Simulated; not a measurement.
# Quasiparticle gap of SnS2/SnS2 (1T multilayer)

Aim: the quasiparticle gap of SnS2/SnS2 (1T multilayer), starting from PBE.

Main program and level: unnamed code; PBE, then G0W0 on it, plane waves, PAW.

Most raw output is cut from this account.

### 1. Set-up

The cell holds 6 atoms: 2 Sn and 4 S. Its edges and angles: a = 3.700 Å, b = 3.700 Å, c = 44.800 Å, α = 90.0°, β = 90.0°, γ = 120.0°. Regions: layer 1 (SnS2), 3 atoms (1 Sn and 2 S); layer 2 (SnS2), 3 atoms (1 Sn and 2 S). Vacuum lies along c.

The start is a generated structure, not a measured one. At the settings of the band run the largest force is still 0.09 eV/Å. The Coulomb interaction is cut off across the vacuum.

### 2. Relaxing the structure

A relaxation at this level of theory: leftover forces would pass straight into the levels.

This step: DFT, PBE-D3(BJ), plane waves, PAW; PAW set soft_1.

The input, input.yaml:

```yaml
crystal:
  lattice:
    - [3.7, 0.0, 0.0]
    - [-1.85, 3.204293994, 0.0]
    - [0.0, 0.0, 44.8]
  atoms:
    - { symbol: Sn, position: [0.0, 0.0, 0.4341517857] }
    - { symbol: S, position: [0.3333333333, 0.6666666667, 0.4665178572] }
    - { symbol: S, position: [0.6666666667, 0.3333333333, 0.4017857142] }
    - { symbol: Sn, position: [0.0, 0.0, 0.5658482143] }
    - { symbol: S, position: [0.3333333333, 0.6666666667, 0.5982142858] }
    - { symbol: S, position: [0.6666666667, 0.3333333333, 0.5334821428] }
  periodic: [true, true, false]
kpoints:
  mp_grid: { grid: [6, 6, 1] }
hamiltonian:
  xc: pbe
  dispersion: d3bj
  pseudopotentials: { kind: paw, paw: { folder: soft_1 } }
scf:
  occupations: { method: fermi_dirac, width: 0.02 }
relax:
  f_tol: 0.01
  max_steps: 100
  cell: {}
```

Started as:

```
dft run input.yaml --threads 3 --pin off --max-ram 92160MiB --backend cuda --events-out ev --progress --plain --runs-dir out --devices 1 --max-vram 13GiB
```

It took 26 s on 1 × NVIDIA H100 80GB HBM3 (shared by 6 runs) with 3 threads of AMD EPYC 7R13 (Zen 3), shared host; peak memory 1 GiB.

Step by step:

```
step  energy less that of the first step (eV)  largest force component (eV/Å)  volume (Å³)
   1                                   0.0000                          0.2328       531.14
   2                                   0.0413                          0.5492       513.88
   3                                  -0.0206                          0.0174       524.08
   4                                  -0.0213                          0.0212       521.15
   5                                  -0.0215                          0.0017       522.41
  6*                                  -0.0213                          0.0017       522.41
```

Relaxation steps marked * repeat the geometry before them on a plane-wave basis chosen anew for their cell, so energy and pressure can jump there. Relaxation step 2 was tried and not accepted.

Forces are held to the 12 operations that the run works with; a distortion that breaks them can't arise in this run.

```
cell as run  before  after  change
      a (Å)   3.700  3.669  -0.8 %
      b (Å)   3.700  3.669  -0.8 %
```

The atoms that moved most (Å, along periodic axes as changes of fractional coordinates times the final cell, across vacuum about the mean position):

```
atom     dx     dy      dz  length
  S6  0.000  0.000  -0.077   0.077
  S2  0.000  0.000   0.077   0.077
 Sn4  0.000  0.000  -0.048   0.048
 Sn1  0.000  0.000   0.048   0.048
  S3  0.000  0.000   0.017   0.017
  S5  0.000  0.000  -0.017   0.017
```

The relaxed structure:

```xyz
6
Lattice="3.6694 0.0000 0.0000 -1.8347 3.1778 0.0000 0.0000 0.0000 44.8000" Properties=species:S:1:pos:R:3
Sn    0.0000    0.0000   19.4979
S     0.0000    2.1186   20.9768
S     1.8347    1.0593   18.0167
Sn    0.0000    0.0000   25.3021
S     0.0000    2.1186   26.7833
S     1.8347    1.0593   23.8232
```

### 3. The PBE band structure

Levels along a band path, at the cheap level, show where the edges lie and whether the meshes to come will hold them.

This step: DFT, PBE, plane waves, PAW; PAW set soft_1.

The cell differs from the one that the last finished run ended in (c 44.800 → 40.700 Å).

The input, input.yaml:

```yaml
crystal:
  lattice:
    - [3.6694479733, 0.0, 0.0]
    - [-1.8347239866, 3.1778351627, 0.0]
    - [0.0, 0.0, 40.7]
  atoms:
    - { symbol: Sn, position: [0.0, 0.0, 0.4286956786] }
    - { symbol: S, position: [0.3333333333, 0.6666666667, 0.4650319667] }
    - { symbol: S, position: [0.6666666667, 0.3333333333, 0.3923029132] }
    - { symbol: Sn, position: [0.0, 0.0, 0.5713043214] }
    - { symbol: S, position: [0.3333333333, 0.6666666667, 0.6076970868] }
    - { symbol: S, position: [0.6666666667, 0.3333333333, 0.5349680333] }
  periodic: [true, true, false]
kpoints:
  mp_grid: { grid: [6, 6, 1] }
  band_path:
    path:
      - [0, 0, 0]
      - [0.5, 0, 0]
      - [0.3333333333333, 0.3333333333333, 0]
      - [0, 0, 0]
    npoints: 10
hamiltonian:
  xc: pbe
  pseudopotentials: { kind: paw, paw: { folder: soft_1 } }
scf:
  occupations: { method: fermi_dirac, width: 0.02 }
  n_extra_bands: 6
output:
  eigenvalues: true
  forces: true
  stress: true
  write_density: true
  write_potential: true
  elf: true
  volumetric_format: npy
```

Wall time 9 s (1 × NVIDIA H100 80GB HBM3 (shared by 6 runs) with 3 threads); peak memory 1.1 GiB.

This step gave:

```
filled bands                    : 26
gap                             : 1.519 eV
valence top at                  : k = (0.150, 0.000, 0.000)
conduction bottom at            : M
least direct gap                : 1.734 eV
cell height                     : 40.70 Å
thickness between outer atoms   : 8.767 Å
ionisation potential (top face) : 6.739 eV
electron affinity (top face)    : 5.220 eV
```

The gap is indirect, with the least direct gap 0.21 eV higher.

The electronic bands at the labelled points (eV, zero at the top of the highest nominally filled band):

```
  point  band 23  band 24  band 25  band 26  band 27  band 28  band 29  band 30
      Γ    -0.19    -0.19    -0.11    -0.11     2.18     2.83     3.78     3.82
halfway    -0.89    -0.21    -0.21    -0.05     2.37     2.70     4.81     5.05
      M    -0.70    -0.50    -0.42    -0.21     1.52     1.67     4.65     4.77
halfway    -0.96    -0.79    -0.53    -0.30     2.23     2.36     5.53     5.75
      K    -0.99    -0.99    -0.40    -0.40     2.32     2.88     5.76     5.76
halfway    -0.96    -0.81    -0.46    -0.04     2.82     2.83     5.47     5.59
      Γ    -0.19    -0.19    -0.11    -0.11     2.18     2.83     3.78     3.82
```

ELF in the ca plane at fractional y = 0.000, with atoms of Sn within 0.2 Å of it. It is the smooth field of the valence electrons, not physical close to the nuclei.

Values, 6 rows by 16 columns, each cell a mean:
```
0.00 0.00 0.00 0.00 0.00 0.00 0.03 0.17 0.14 0.14 0.17 0.02 0.04 0.20 0.10 0.18
0.00 0.00 0.00 0.00 0.00 0.04 0.28 0.49 0.29 0.30 0.48 0.16 0.24 0.48 0.26 0.34
0.00 0.00 0.00 0.00 0.00 0.13 0.59 0.72 0.35 0.36 0.72 0.31 0.45 0.70 0.27 0.45
0.00 0.00 0.00 0.00 0.00 0.10 0.53 0.69 0.35 0.35 0.69 0.28 0.41 0.67 0.28 0.44
0.00 0.00 0.00 0.00 0.00 0.02 0.16 0.36 0.25 0.25 0.35 0.10 0.15 0.36 0.22 0.28
0.00 0.00 0.00 0.00 0.00 0.00 0.02 0.14 0.11 0.11 0.14 0.01 0.02 0.18 0.06 0.15
```
Columns run along c (16.0 Å, from fractional 0.21 to 0.61 of the cell), rows up along a (3.7 Å). Atoms in or near the plane, at fractional coordinates: Sn at (0.43, 0.00), Sn at (0.57, 0.00).

Valence density in the ca plane at fractional y = 0.000, with atoms of Sn within 0.2 Å of it. It is the smooth field of the valence electrons, not physical close to the nuclei.

Ten steps, logarithmic in the rise over the least value, from '0' (0 e/Å³) to '9' (11 e/Å³), each cell a mean:
```
00000000000000000000125899631000000012589963
00000000000000000001123576421100000112357642
00000000000000000011222333222110001122233322
00000000000000000012222222222211001222222222
00000000000000000012332111223221011233211122
00000000000000000012222211223221011222221122
00000000000000000011222222222210001122222222
00000000000000000001123455322110000112345532
00000000000000000000124788521100000012478853
00000000000000000000125899731000000012589973
```
Columns run along c (16.0 Å, from fractional 0.21 to 0.61 of the cell), rows up along a (3.7 Å). Atoms in or near the plane, at fractional coordinates: Sn at (0.43, 0.00), Sn at (0.57, 0.00).

### 4. One-shot GW

Now the one-shot GW correction: screening in the RPA, then the self-energy of the levels asked for. This step takes PAW set soft_1 files.

This step: G0W0 on PBE, plane waves, PAW; PAW set soft_1.

input.yaml, the sections that differ from step 3:

```yaml
kpoints:
  mp_grid: { grid: [6, 6, 1] }
scf:
  occupations: { method: fixed }
  convergence: { dr2_threshold: 1.0e-10 }
gw:
  n_empty_bands: 631
  ecut_chi: 70.0
  qp_bands: [v2, c2]
  qp_kpoints: band_edges
  screening: { model: contour_deformation }
# crystal, hamiltonian: as in step 3
# output: removed
```

The job ended after 62 s (1 × NVIDIA H100 80GB HBM3 (shared by 6 runs) with 3 threads; peak memory 2.4 GiB).

This step gave:

```yaml
bands_summed: 657
plane_waves_in_the_screening_matrix: 673
q_points_in_the_mesh: 36
g0w0_gap_on_the_mesh: 2.530 eV
k_of_the_valence_top: 0, 0.1667, 0
k_of_the_conduction_bottom: 0, -0.5, 0
starting_gap_on_the_mesh: 1.520 eV
z_at_the_valence_top: 0.7320
z_at_the_conduction_bottom: 0.7653
least_direct_g0w0_gap_on_the_computed_points: 2.775 eV
```

The gap on the mesh goes from 1.52 eV to 2.53 eV, a correction of +1.01 eV. Between the two edge states, bare exchange in place of the xc potential would open the gap by 5.92 eV, and correlation takes back 4.91 eV.

Limits: finite bands, cutoff and mesh; coarse mesh for a sheet; no spin-orbit coupling. v1 is the top filled band, c1 the lowest empty one. The levels before and after the correction (eV, zero at the valence-band top of each column):

```
           conduction bottom  valence top
Kohn-Sham               1.52         0.00
     G0W0               2.53         0.00
```

```
                    level  occupation  energy (eV)
Kohn-Sham  (0 0.167 0) v2           2       -0.126
Kohn-Sham  (0 0.167 0) v1           2        0.000
Kohn-Sham  (0 0.167 0) c1           0        2.799
Kohn-Sham  (0 0.167 0) c2           0        2.994
Kohn-Sham   (0 -0.5 0) v2           2       -0.420
Kohn-Sham   (0 -0.5 0) v1           2       -0.214
Kohn-Sham   (0 -0.5 0) c1           0        1.520
Kohn-Sham   (0 -0.5 0) c2           0        1.671
     G0W0  (0 0.167 0) v2           2       -0.139
     G0W0  (0 0.167 0) v1           2        0.000
     G0W0  (0 0.167 0) c1           0        3.933
     G0W0  (0 0.167 0) c2           0        4.152
     G0W0   (0 -0.5 0) v2           2       -0.472
     G0W0   (0 -0.5 0) v1           2       -0.245
     G0W0   (0 -0.5 0) c1           0        2.530
     G0W0   (0 -0.5 0) c2           0        2.677
```

How the two edges are built up, in eV (the quasiparticle level is the starting level plus Σx plus Σc less Vxc):

```
 run               edge  start      Σx     Σc     Vxc     Z     QP
G0W0        valence top  -6.74  -18.25   1.93  -15.92  0.73  -7.14
G0W0  conduction bottom  -5.22  -10.74  -2.98  -14.33  0.77  -4.61
```

### 5. What spin-orbit coupling does to the gap

The many-body steps leave out spin-orbit coupling, so its effect is taken from a two-component run, with twice the bands.

This step: DFT, PBE with spin-orbit coupling, plane waves, PAW; PAW set soft_1.

input.yaml, as its differences from that of step 4:

```diff
@@ -15,13 +15,21 @@
   mp_grid: { grid: [6, 6, 1] }
+  band_path:
+    path:
+      - [0.0, 0.0, 0.0]
+      - [0.5, 0.0, 0.0]
+      - [0.3333333333, 0.3333333333, 0.0]
+      - [0.15, 0.0, 0.0]
+    npoints: 1
 hamiltonian:
   xc: pbe
-  pseudopotentials: { kind: paw, paw: { folder: soft_1 } }
+  pseudopotentials: { kind: paw_fr, paw: { folder: soft_1 } }
 scf:
   occupations: { method: fixed }
-  convergence: { dr2_threshold: 1.0e-10 }
-gw:
-  n_empty_bands: 631
-  ecut_chi: 70.0
-  qp_bands: [v2, c2]
-  qp_kpoints: band_edges
-  screening: { model: contour_deformation }
+  n_extra_bands: 12
+magnetization:
+  noncollinear: true
+  spin_orbit: true
+output:
+  eigenvalues: true
+  forces: true
+  stress: true
```

Wall time 13 s (1 × NVIDIA H100 80GB HBM3 (shared by 6 runs) with 3 threads); peak memory 1.1 GiB.

This step gave:

```
gap                             : 1.520 eV
valence top at                  : k = (0.150, 0.000, 0.000)
conduction bottom at            : M
least direct gap                : 1.737 eV
cell height                     : 40.70 Å
thickness between outer atoms   : 8.767 Å
ionisation potential (top face) : 6.734 eV
electron affinity (top face)    : 5.214 eV
```

The gap is that of PBE.

With spin-orbit coupling the PBE gap goes from 1.519 eV to 1.520 eV, a change of +0.001 eV, read at the same corners and edge points and on the mesh. Added to the G0W0 gap, 2.529 eV (2.530 eV on the mesh, less 0.001 eV for edges off it), it gives 2.530 eV.

### 6. What came out

```yaml
pbe_gap: 1.52 eV, indirect
g0w0_gap_on_the_mesh: 2.53 eV, from k = (0.000, 0.167, 0.000) to k = (0.000, -0.500, 0.000)
with_the_spin_orbit_change: 2.53 eV
gw_settings: 6×6×1 mesh, 631 empty bands, screening to 70 eV, PAW set soft_1 files
known_limits: not at the basis limit; coarse mesh for a sheet
```

What this shows: G0W0 changes the gap by +1.01 eV, from 1.52 eV to 2.53 eV on the mesh: the valence edge shifts by −0.40 eV and the conduction edge by +0.61 eV on the run's own scale; in a sheet such absolute shifts are far from their band limit. Z is 0.73 and 0.77 at the edges, as usual for well-defined quasiparticles. The GW step took 62 s, about 6.9 times the 9 s of the PBE step. The run is at finite bands, cutoff and mesh; with a second rung (278 bands and 38 eV gave 2.54 eV, 657 bands and 70 eV 2.53 eV), a line in one over the bands estimates the limit at 2.53 eV on this mesh. The mesh in the plane is coarse for a sheet; gap and any exciton binding can still move on denser ones.

[Paths, hosts, dates, memory and timing lines, banners, echoed tables and standing remarks are left out of the program output.]

[Logs are printed without paths, hosts, clocks, repeated set-up lines and the standing remarks that a program may print on its own settings, such as how far it seeks lower states.]

[Runs of the session that timed out or met a known fault of the program may be left out.]

[Cells called generated may have been cut or substituted from an entry of the Crystallography Open Database or the Materials Project.]

[Hosts, paths, dates, database ids (printed as entryN), source tags and the programs' standing remarks are cut or masked in the printed files.]
